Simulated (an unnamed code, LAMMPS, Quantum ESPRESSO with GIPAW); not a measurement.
# P4Si3Ca2Na4O20: from melt to NMR spectrum

Which local units give which NMR lines? A small periodic model is made and every site computed. The system is a phosphosilicate glass of 33 atoms, P4Si3Ca2Na4O20. Measured values for like units in real glasses exist for 29Si in Q2 and 29Si in Q3; they stand at the end.

**1. Making the glass**

A glass has no crystal structure to start from, so one is made by melting and cooling. A pair potential does this in seconds, where DFT would need days.

3 SiO2, 2 P2O5, 2 CaO and 2 Na2O are placed at random in a cube, melted at 3000 K and cooled at 20 K/ps under a pair potential with partial charges, then annealed from 600 K and put through a short minimisation. The parameters are a working set for making starting structures, not a validated force field for this composition.

glass.data

```
glass

33 atoms
5 atom types

0 7.6688 xlo xhi
0 7.6688 ylo yhi
0 7.6688 zlo zhi

Masses

1 30.974 # P
2 28.085 # Si
3 40.078 # Ca
4 22.990 # Na
5 15.999 # O

Atoms # charge

1 1 3.0000 2.5485 5.7110 7.4612
2 1 3.0000 7.5021 2.3582 5.7577
3 1 3.0000 4.2665 2.9789 1.5472
4 1 3.0000 0.8964 5.0631 7.2188
5 2 2.4000 0.7918 7.6490 0.3176
6 2 2.4000 6.6535 2.6690 1.8095
7 2 2.4000 3.9257 6.6224 2.9198
8 3 1.2000 6.5822 0.9797 7.5844
9 3 1.2000 6.2137 4.0610 4.3426
10 4 0.6000 5.9356 3.2811 7.2762
11 4 0.6000 4.2063 4.3891 5.7429
12 4 0.6000 1.5066 0.0513 4.3931
13 4 0.6000 3.5033 0.8793 0.5834
14 5 -1.2000 2.1592 6.2348 2.3811
15 5 -1.2000 1.0143 4.7108 3.6757
16 5 -1.2000 4.9995 5.0328 3.2577
17 5 -1.2000 0.7316 3.2316 1.3544
18 5 -1.2000 4.3613 7.1412 6.6321
19 5 -1.2000 6.6244 0.7569 5.3554
20 5 -1.2000 5.2980 6.8294 1.3016
21 5 -1.2000 3.0850 2.5367 4.0354
22 5 -1.2000 4.6144 7.1991 4.7197
23 5 -1.2000 5.0042 1.0973 1.5630
24 5 -1.2000 2.0604 2.0071 5.6716
[... 6 lines left out ...]
31 5 -1.2000 6.0909 6.5763 6.5908
32 5 -1.2000 6.9990 4.9475 0.6878
33 5 -1.2000 2.3721 4.8536 5.4456
```

in.glass

```
units metal
atom_style charge
boundary p p p
read_data glass.data
pair_style hybrid/overlay coul/dsf 0.25 8.0 pedone 5.5
pair_coeff * * coul/dsf
pair_coeff 1 1 pedone 0 1 1 20 # P-P
pair_coeff 1 2 pedone 0 1 1 20 # P-Si
pair_coeff 1 3 pedone 0 1 1 20 # P-Ca
pair_coeff 1 4 pedone 0 1 1 20 # P-Na
pair_coeff 1 5 pedone 0.831326 2.585833 1.80079 1 # P-O
pair_coeff 2 2 pedone 0 1 1 20 # Si-Si
pair_coeff 2 3 pedone 0 1 1 20 # Si-Ca
pair_coeff 2 4 pedone 0 1 1 20 # Si-Na
pair_coeff 2 5 pedone 0.340554 2.0067 2.1 1 # Si-O
pair_coeff 3 3 pedone 0 1 1 20 # Ca-Ca
pair_coeff 3 4 pedone 0 1 1 20 # Ca-Na
pair_coeff 3 5 pedone 0.030211 2.241334 2.923245 5 # Ca-O
pair_coeff 4 4 pedone 0 1 1 20 # Na-Na
pair_coeff 4 5 pedone 0.023363 1.763867 3.006315 5 # Na-O
pair_coeff 5 5 pedone 0.042395 1.379316 3.618701 22 # O-O
neigh_modify every 1 delay 0 check yes one 4000
minimize 1e-6 1e-6 300 3000
reset_timestep 0
timestep 0.001
velocity all create 3000 6124 mom yes rot yes
thermo_style custom step temp pe press vol density
thermo 5000
fix 1 all nvt temp 3000 3000 0.1
run 20000
unfix 1
timestep 0.002
thermo 5625
dump 1 all custom 13500 quench.dump id type xs ys zs
dump_modify 1 sort id
fix 2 all nvt temp 3000 300 0.1
run 67500
unfix 2
undump 1
thermo 2500
fix 3 all npt temp 600 300 0.1 iso 1.0 1.0 1.0
run 15000
unfix 3
fix 4 all box/relax iso 0.0
minimize 1e-10 1e-8 2000 20000
write_dump all custom final.dump id type xs ys zs modify sort id
```

Command:

```console
lmp -in in.glass -log none -nocite
```

Numbers of over 12 decimals in the logs are rounded to 6 here.

The program printed:

```text
LAMMPS
  orthogonal box = (0 0 0) to (7.6688 7.6688 7.6688)
  33 atoms
   Step          Temp          E_pair         E_mol          TotEng         Press
         0   0             -223.32166      0             -223.32166      202071.65
       117   0             -529.99628      0             -529.99628     -2524.5417
117 steps with 33 atoms
Minimization stats:
  Stopping criterion = linesearch alpha is zero
  Energy initial, next-to-last, final =
     -223.321655979155  -529.996282012488  -529.996282012488
   Step          Temp          PotEng         Press          Volume        Density
         0   3000          -529.99628      26863.641      451.00591      2.5782088
      5000   2690.0587     -519.77594      25659.159      451.00591      2.5782088
     10000   2603.9749     -518.13481     -21149.709      451.00591      2.5782088
     15000   2645.4561     -518.64382      55094.324      451.00591      2.5782088
     20000   2635.3679     -515.45586      32605.037      451.00591      2.5782088
20000 steps with 33 atoms
   Step          Temp          PotEng         Press          Volume        Density
     20000   2635.3679     -515.45586      32605.037      451.00591      2.5782088
     22500   2811.3052     -525.71624      83815.847      451.00591      2.5782088
     28125   3866.9049     -519.58851      86192.491      451.00591      2.5782088
     33750   2189.4698     -523.24691      46508.63       451.00591      2.5782088
     39375   1425.127      -521.013        30923.048      451.00591      2.5782088
     45000   2143.4412     -522.48842      81095.553      451.00591      2.5782088
     50625   1463.7975     -524.68326     -19733.784      451.00591      2.5782088
     56250   1551.1561     -526.87519      47241.33       451.00591      2.5782088
     61875   1484.8373     -528.39802      12633.346      451.00591      2.5782088
     67500   831.09243     -527.67339      29409.499      451.00591      2.5782088
     73125   815.51602     -529.52815     -1572.3315      451.00591      2.5782088
     78750   606.8476      -530.4203       515.77331      451.00591      2.5782088
     84375   637.32931     -531.29714      35469.942      451.00591      2.5782088
     87500   295.17941     -532.20342     -5046.0689      451.00591      2.5782088
67500 steps with 33 atoms
   Step          Temp          PotEng         Press          Volume        Density
     87500   295.17941     -532.20342     -5046.0689      451.00591      2.5782088
     90000   470.42975     -531.64558     -7336.6616      454.21946      2.5599683
     92500   463.56048     -531.17129      8486.5675      444.40258      2.6165181
     95000   471.95814     -531.40866      4706.5046      457.80337      2.5399276
     97500   478.03496     -531.81863      1879.8712      458.02006      2.5387259
    100000   342.41865     -531.3768       59.192233      447.87522      2.5962307
    102500   263.58166     -531.87363      9458.122       447.99496      2.5955368
15000 steps with 33 atoms
WARNING: Energy due to 1 extra global DOFs will be included in minimizer energies
   Step          Temp          PotEng         Press          Volume        Density
    102500   263.58166     -531.87363      9458.122       447.99496      2.5955368
    102509   263.58166     -531.87618      8428.6208      448.23665      2.5941372
9 steps with 33 atoms
Minimization stats:
  Stopping criterion = energy tolerance
  Energy initial, next-to-last, final =
     -531.873628176526  -531.876178855219  -531.876178883158
```

**2. Relaxing the model**

Shieldings move by ppm for hundredths of an ångström, so the atoms must first be relaxed by DFT. Cell and atoms are free.

This step: DFT, PBE, plane waves, PAW, scalar-relativistic, relaxation; PAW set soft_1 (unnamed code).

input.yaml

```yaml
crystal:
  lattice:
    - [7.6530718177, 0.0, 0.0]
    - [0.0, 7.6530718177, 0.0]
    - [0.0, 0.0, 7.6530718177]
  atoms:
    - { symbol: P, position: [0.708881, 0.819113, 0.871857] }
    - { symbol: P, position: [0.445507, 0.387335, 0.543603] }
    - { symbol: P, position: [0.945793, 0.878041, 0.201693] }
    - { symbol: P, position: [0.327469, 0.008118, 0.474551] }
    - { symbol: Si, position: [0.334484, 0.906579, 0.860459] }
    - { symbol: Si, position: [0.133923, 0.197406, 0.006415] }
    - { symbol: Si, position: [0.00755, 0.458767, 0.253298] }
    - { symbol: Ca, position: [0.889273, 0.147129, 0.585175] }
    - { symbol: Ca, position: [0.72697, 0.367109, 0.87325] }
    - { symbol: Na, position: [0.650072, 0.720547, 0.453783] }
    - { symbol: Na, position: [0.065405, 0.548467, 0.703389] }
    - { symbol: Na, position: [0.347187, 0.621571, 0.115194] }
    - { symbol: Na, position: [0.628374, 0.185559, 0.241969] }
    - { symbol: O, position: [0.137392, 0.976125, 0.435829] }
    - { symbol: O, position: [0.043454, 0.036075, 0.127292] }
    - { symbol: O, position: [0.012093, 0.254159, 0.849453] }
    - { symbol: O, position: [0.429044, 0.952412, 0.316833] }
    - { symbol: O, position: [0.821679, 0.82921, 0.03935] }
    - { symbol: O, position: [0.641475, 0.35289, 0.512788] }
    - { symbol: O, position: [0.738141, 0.987581, 0.777163] }
    - { symbol: O, position: [0.520053, 0.817065, 0.934285] }
    - { symbol: O, position: [0.02671, 0.399941, 0.437414] }
    - { symbol: O, position: [0.3545, 0.212446, 0.501227] }
    - { symbol: O, position: [0.312601, 0.094393, 0.935617] }
    - { symbol: O, position: [0.376348, 0.936746, 0.65058] }
    - { symbol: O, position: [0.171175, 0.798293, 0.888443] }
    - { symbol: O, position: [0.414792, 0.428798, 0.736488] }
    - { symbol: O, position: [0.816218, 0.939259, 0.336921] }
    - { symbol: O, position: [0.155634, 0.367079, 0.126425] }
    - { symbol: O, position: [0.400113, 0.535197, 0.42524] }
    - { symbol: O, position: [0.829778, 0.411586, 0.154893] }
    - { symbol: O, position: [0.018867, 0.693551, 0.243654] }
    - { symbol: O, position: [0.733655, 0.65847, 0.764759] }
  symmetry: { detect: false }
kpoints:
  mp_grid: { grid: [2, 2, 2] }
scf:
  occupations: { method: fermi_dirac, width: 0.05 }
hamiltonian:
  xc: pbe
  pseudopotentials: { kind: paw, paw: { folder: soft_1 } }
output:
  forces: true
  stress: true
relax:
  f_tol: 0.04
  max_steps: 100
  escape_saddle: false
  cell: { stress_tol: 0.4, fix: [] }
```

Command:

```console
dft run input.yaml --threads 4 --pin off --max-ram 16384MiB --backend cpu --events-out ev --progress --plain --runs-dir out
```

The program printed:

```text
Engine: dft, x86_64-unknown-linux-gnu
Pseudopotentials: kind: paw
Pseudopotential: P, paw, valence charge 5, recommended cutoff 420 eV (normal), soft_1/P.paw
Pseudopotential: Si, paw, valence charge 4, recommended cutoff 420 eV (normal), soft_1/Si.paw
Pseudopotential: Ca, paw, valence charge 10, recommended cutoff 420 eV (normal), soft_1/Ca.paw
Pseudopotential: Na, paw, valence charge 9, recommended cutoff 420 eV (normal), soft_1/Na.paw
Pseudopotential: O, paw, valence charge 6, recommended cutoff 420 eV (normal), soft_1/O.paw
Functional definition: PBE
  parameter kappa = 0.804
  parameter beta = 0.066725
  exchange = pbe_x(kappa = kappa, mu = beta*pi^2/3)
  correlation = pbe_c(beta = beta)
Crystal: 33 atoms, lattice volume = 448.237 Å³
Basis set: ecut = 420 eV, 8733 PW (Γ), exchange–correlation on 108×108×108 points (8 copies of the dense FFT grid, shifted against one another)
Bands: 137, of which v1, the nominal top of the filled ones, is band 104 counted from 1 (103 counted from 0)
Symmetry: 1 space group operations
k-points: 8
Non-local potential: P, projectors of the file, l = 0: 2, l = 1: 2, l = 2: 1
Non-local potential: Si, projectors of the file, l = 0: 2, l = 1: 2, l = 2: 1
Non-local potential: Ca, projectors of the file, l = 0: 3, l = 1: 2, l = 2: 2
Non-local potential: Na, projectors of the file, l = 0: 3, l = 1: 2, l = 2: 1
Non-local potential: O, projectors of the file, l = 0: 2, l = 1: 2, l = 2: 1
PAW form: soft (Blöchl's): semilocal exchange-correlation on the pseudo side does not see the compensation charge
PAW one-centre angular grid: P, 110 points (default); XC on 64 Gauss nodes
PAW one-centre angular grid: Si, 110 points (default); XC on 64 Gauss nodes
PAW one-centre angular grid: Ca, 110 points (default); XC on 64 Gauss nodes
PAW one-centre angular grid: Na, 110 points (default); XC on 64 Gauss nodes
PAW one-centre angular grid: O, 110 points (default); XC on 64 Gauss nodes
Initial density: superposition of atomic densities (chi_scale 0.1, normalization cell, long waves kept (reshape's long-wave potential 0.60 eV rms))
Initial wavefunctions: pseudopotential atomic-orbital guess
Functional: x = pbe(κ = 0.804, μ = 0.219515), c = pbe(β = 0.066725)
SCF iter   1: F=—  HF=-25908.053493 eV  |F-HF|=—  |Δ(HF+E_count)|=         —  Δρ=1.17e-1  dr2=1.24e2  ethr=3.10e-3  ⟨swp⟩=12.2  Hψ=6603  notcnv=0  defer=137
preconditioner: auto → LDOS  [insulator: Δε(μ)=0.194 eV  Ē_g=13.477 eV  σ=0.050 eV  W_gap=0.75  n_scr=92 (ndim 8)  ℏωp=22.2 eV  f_vac=0.015  D(μ)=4.92/eV (n_scr^D=18)  ε∞_Penn≈3.7  β→1.0]
SCF iter   2: F=—  HF=-25907.189286 eV  |F-HF|=—  |Δ(HF+E_count)|=   8.64e-1  Δρ=1.50e-1  dr2=8.54e1  ethr=3.10e-3  ⟨swp⟩=7.5  Hψ=3423  notcnv=0  defer=187
preconditioner: auto → Resta (q_TF=auto, 2.401 Å⁻¹)  ε∞=3.2  [insulator: Δε(μ)=0.907 eV  Ē_g=16.534 eV  σ=0.050 eV  W_gap=1.00  n_scr=92 (ndim 8)  ℏωp=24.4 eV  f_vac=0.139  D(μ)=0.00/eV (n_scr^D=0)  ε∞_Penn≈3.2  β→0.5]
SCF iter   3: F=—  HF=-25884.858742 eV  |F-HF|=—  |Δ(HF+E_count)|=    2.23e1  Δρ=3.41e-2  dr2=4.19e0  ethr=3.10e-3  ⟨swp⟩=6.1  Hψ=2865  notcnv=0  defer=186
SCF iter   4: F=—  HF=-25884.059966 eV  |F-HF|=—  |Δ(HF+E_count)|=   7.99e-1  Δρ=1.59e-2  dr2=7.59e-1  ethr=2.01e-3  ⟨swp⟩=2.9  Hψ=1878  notcnv=0  defer=210
SCF iter   5: F=—  HF=-25884.020080 eV  |F-HF|=—  |Δ(HF+E_count)|=   3.99e-2  Δρ=5.43e-3  dr2=1.27e-1  ethr=3.65e-4  ⟨swp⟩=4.5  Hψ=1845  notcnv=0  defer=210
SCF iter   6: F=—  HF=-25884.036122 eV  |F-HF|=—  |Δ(HF+E_count)|=   1.60e-2  Δρ=1.89e-3  dr2=1.70e-2  ethr=6.12e-5  ⟨swp⟩=3.4  Hψ=1652  notcnv=0  defer=212
SCF iter   7: F=—  HF=-25884.040782 eV  |F-HF|=—  |Δ(HF+E_count)|=   4.66e-3  Δρ=9.32e-4  dr2=3.78e-3  ethr=8.18e-6  ⟨swp⟩=2.5  Hψ=1950  notcnv=0  defer=215
[...]
Harris-Foulkes:  -25889.503279 eV  (|F-HF|=7.28e-11)
Internal energy: -25889.503279 eV  (E = F + TS)
E sigma→0 (E₀):  -25889.503279 eV
Fermi energy:    5.197182 eV
--- Per-component energies (eV) ---
  E_band       = -1795.030729
  E_kinetic    = 4821.071546
  E_local      = -17579.288647  (includes V_loc(G=0)·N_el)
  E_nonlocal   = 2522.122969
  E_hartree    = 6321.222361
  E_xc         = -2317.828311
  E_vxc        = -2749.598384  (∫ρ·V_xc dr)
  E_paw        = -9933.406565  (= ΣΔE_a)
  E_vpaw       = -1451.799039  (= ΣTr[D̂ρ^β])
  E_aug_tail   = 0.015861  (compensation charges beyond the density's cutoff)
  E_ewald      = -9723.412492
  E_smearing   = -0.000000  (= −TS)
  E_closure    = -0.000000  (closes the sum)
  Σ components = -25889.503279   (vs F -25889.503279, Δ=0.00e0)
--- Forces (eV/Å), atoms counted from 1 ---
  atom   1  P      0.00318329     0.02022041     0.01128176
  atom   2  P      0.00511752    -0.01058754    -0.00958472
  atom   3  P     -0.01074677     0.01528008     0.03070532
  atom   4  P      0.03433601     0.01632388    -0.01435739
  atom   5  Si     0.01938391     0.00361409     0.00470988
  atom   6  Si    -0.01352354     0.00621574     0.00494488
  atom   7  Si    -0.00511889     0.00669543     0.00996272
  atom   8  Ca    -0.01162218     0.01005656     0.00439621
  atom   9  Ca     0.00192580    -0.00821081    -0.00605834
  atom  10  Na    -0.00555923    -0.00346702    -0.00394535
  atom  11  Na     0.00138824     0.00163464     0.00036341
  atom  12  Na     0.00855038     0.00311067     0.00184758
  atom  13  Na    -0.00233519    -0.00442833    -0.00500944
  atom  14  O     -0.01095545     0.00498046    -0.00143283
[...]
atom  29  O      0.00236709    -0.00201337    -0.00450237
  atom  30  O     -0.00258589     0.00228077     0.00972331
  atom  31  O      0.00035214    -0.00039997     0.00596373
  atom  32  O      0.00953064    -0.00245405    -0.00778674
  atom  33  O      0.00625026    -0.00676640    -0.01773799
  max |Σ_I F_I| component: 2.30e-5 eV/Å
--- Stress (GPa, compression-positive) ---
        0.067478       0.026384      -0.015529
        0.026382      -0.034409      -0.001808
       -0.015530      -0.001807       0.002024
  P = ⅓ Tr σ = 0.0117 GPa (0.117 kbar)
--- Relaxed structure (27 steps of the walk, 25 accepted, 2 SCFs on fresh bases) ---
  F+E_penalty+E_count = -25889.50327909 eV   max|allowed force component| = 3.434e-2 eV/Å   (the final SCF, on the basis selected at the relaxed cell)
  cell:  # Å, volume = 469.2760 Å³
    - [8.493923, 0.134957, -0.161847]
    - [0.134957, 7.088459, -0.052608]
    - [-0.161847, -0.052608, 7.799935]
  atoms:
    - { symbol: P, position: [0.681493, 0.911983, 0.886383] }
    - { symbol: P, position: [0.513952, 0.372412, 0.540111] }
    - { symbol: P, position: [0.913909, 0.849183, 0.169146] }
    - { symbol: P, position: [0.319876, 0.033126, 0.489981] }
    - { symbol: Si, position: [0.335784, 0.875217, 0.848815] }
    - { symbol: Si, position: [0.100217, 0.171486, -0.011566] }
    - { symbol: Si, position: [-0.027306, 0.436776, 0.250590] }
    - { symbol: Ca, position: [0.909712, 0.115112, 0.556966] }
    - { symbol: Ca, position: [0.749116, 0.409608, 0.875069] }
    - { symbol: Na, position: [0.608870, 0.768624, 0.463179] }
    - { symbol: Na, position: [0.163593, 0.481336, 0.678584] }
    - { symbol: Na, position: [0.303025, 0.607917, 0.163016] }
    - { symbol: Na, position: [0.615687, 0.188289, 0.230169] }
    - { symbol: O, position: [0.145302, 1.005569, 0.477222] }
    - { symbol: O, position: [0.020655, -0.00605644, 0.092462] }
    - { symbol: O, position: [-0.00808166, 0.246780, 0.827316] }
    - { symbol: O, position: [0.417431, 0.980373, 0.337953] }
    - { symbol: O, position: [0.799317, 0.778956, 0.013586] }
    - { symbol: O, position: [0.655154, 0.232037, 0.534659] }
    - { symbol: O, position: [0.678660, 1.114970, 0.946205] }
    - { symbol: O, position: [0.520217, 0.824788, 0.934115] }
    - { symbol: O, position: [-0.00955521, 0.398631, 0.450781] }
    - { symbol: O, position: [0.350439, 0.249251, 0.553755] }
    - { symbol: O, position: [0.271596, 0.082379, 0.928687] }
    - { symbol: O, position: [0.390055, 0.911876, 0.648406] }
    - { symbol: O, position: [0.228111, 0.705321, 0.881950] }
    - { symbol: O, position: [0.522950, 0.491379, 0.704642] }
    - { symbol: O, position: [0.816282, 0.927827, 0.312372] }
    - { symbol: O, position: [0.123376, 0.336258, 0.138391] }
    - { symbol: O, position: [0.485588, 0.484670, 0.375066] }
    - { symbol: O, position: [0.807971, 0.402910, 0.152081] }
    - { symbol: O, position: [0.018902, 0.673107, 0.217608] }
    - { symbol: O, position: [0.742314, 0.864921, 0.711589] }
[key lines of the parts left out:]
SCF converged after 4 iterations
Free energy (F): -25889.503279 eV
```

Wall time 1.9 min (4 threads of Intel Xeon 6975P-C (Granite Rapids), shared host); peak memory 1.7 GiB; 7.1 min of CPU time.

Step by step (22 of 29):

```csv
step,energy less that of the first step (eV),largest force component (eV/Å),pressure (GPa),volume (Å³)
1,0.0000,5.1642,5.48,448.24
2,-2.3010,2.5247,3.21,445.58
4,-4.3057,0.8545,0.12,452.72
5,-4.5998,0.5786,-0.27,460.73
6,-4.7704,0.5568,0.10,462.47
8,-4.8928,0.2939,-0.06,462.86
9,-4.9199,0.1887,-0.13,462.65
10,-4.9338,0.4735,0.06,460.76
12,-4.9964,0.2882,-0.26,460.33
13,-5.0281,0.5531,-0.49,458.53
14,-5.0835,0.3354,-0.13,455.80
16,-5.1836,0.3790,-0.10,458.52
17,-5.2132,0.9678,-0.43,460.20
18,-5.1911,0.6051,0.42,459.21
20,-5.2586,0.2429,0.19,459.77
21,-5.2628,0.0888,-0.01,461.46
22,-5.2643,0.0541,-0.02,461.42
24*,-5.4197,0.0320,0.49,461.57
25,-5.4355,0.1346,0.03,466.85
26,-5.4289,0.1523,-0.02,469.51
28,-5.4406,0.0338,-0.01,469.28
29*,-5.4602,0.0343,0.01,469.28
```

Relaxation steps marked * repeat the geometry before them on a plane-wave basis chosen anew for their cell, so energy and pressure can jump there. Other such steps can lie between the rows shown. Relaxation steps 18, 26 were tried and not accepted.

```
     cell as run  before  after   change
           a (Å)   7.653  8.497  +11.0 %
           b (Å)   7.653  7.090   -7.4 %
           c (Å)   7.653  7.802   +1.9 %
           α (°)   90.00  90.83   +0.9 %
           β (°)   90.00  92.29   +2.5 %
           γ (°)   90.00  87.99   -2.2 %
volume (Å³/atom)   13.58  14.22   +4.7 %
```

The atoms that moved most (Å, as changes of fractional coordinates times the final cell):

| atom | dx | dy | dz | length |
| --- | --- | --- | --- | --- |
| O20 | -0.515 | 0.886 | 1.321 | 1.672 |
| O33 | 0.110 | 1.467 | -0.427 | 1.532 |
| O27 | 0.932 | 0.460 | -0.269 | 1.074 |
| Na11 | 0.829 | -0.461 | -0.206 | 0.971 |
| O30 | 0.727 | -0.344 | -0.403 | 0.900 |
| O19 | 0.096 | -0.856 | 0.175 | 0.879 |
| O26 | 0.472 | -0.651 | -0.055 | 0.806 |
| P1 | -0.222 | 0.654 | 0.113 | 0.700 |

Final coordinates:

```cif
data_structure
_symmetry_space_group_name_H-M 'P 1'
_symmetry_Int_Tables_number 1
_cell_length_a 8.4965
_cell_length_b 7.0899
_cell_length_c 7.8018
_cell_angle_alpha 90.834
_cell_angle_beta 92.286
_cell_angle_gamma 87.991
_cell_volume 469.28
loop_
_atom_site_label
_atom_site_type_symbol
_atom_site_fract_x
_atom_site_fract_y
_atom_site_fract_z
_atom_site_occupancy
P1 P 0.68149 0.91198 0.88638 1
P2 P 0.51395 0.37241 0.54011 1
P3 P 0.91391 0.84918 0.16915 1
P4 P 0.31988 0.03313 0.48998 1
Si5 Si 0.33578 0.87522 0.84882 1
Si6 Si 0.10022 0.17149 0.98843 1
Si7 Si 0.97269 0.43678 0.25059 1
Ca8 Ca 0.90971 0.11511 0.55697 1
Ca9 Ca 0.74912 0.40961 0.87507 1
Na10 Na 0.60887 0.76862 0.46318 1
Na11 Na 0.16359 0.48134 0.67858 1
Na12 Na 0.30302 0.60792 0.16302 1
Na13 Na 0.61569 0.18829 0.23017 1
O14 O 0.14530 0.00557 0.47722 1
O15 O 0.02066 0.99394 0.09246 1
O16 O 0.99192 0.24678 0.82732 1
O17 O 0.41743 0.98037 0.33795 1
O18 O 0.79932 0.77896 0.01359 1
O19 O 0.65515 0.23204 0.53466 1
O20 O 0.67866 0.11497 0.94620 1
O21 O 0.52022 0.82479 0.93412 1
O22 O 0.99044 0.39863 0.45078 1
O23 O 0.35044 0.24925 0.55376 1
O24 O 0.27160 0.08238 0.92869 1
O25 O 0.39005 0.91188 0.64841 1
O26 O 0.22811 0.70532 0.88195 1
O27 O 0.52295 0.49138 0.70464 1
O28 O 0.81628 0.92783 0.31237 1
O29 O 0.12338 0.33626 0.13839 1
O30 O 0.48559 0.48467 0.37507 1
O31 O 0.80797 0.40291 0.15208 1
O32 O 0.01890 0.67311 0.21761 1
O33 O 0.74231 0.86492 0.71159 1
```

(Continued in part 2 of 3.)

[Banner, clock, file and message-heading lines were taken out of the pw.x and gipaw.x logs.]

[Logs are printed without paths, hosts, clocks, repeated set-up lines and the standing remarks that a program may print on its own settings, such as how far it seeks lower states.]

[Hosts, paths, dates, database ids (printed as entryN), source tags and the programs' standing remarks are cut or masked in the printed files.]

[Where a shifted k mesh is named, it is that of the shielding runs; field gradients and relaxations by the unnamed code can have run on the unshifted mesh.]

[This study's Quantum ESPRESSO runs used a patched development version (8.0dev).]
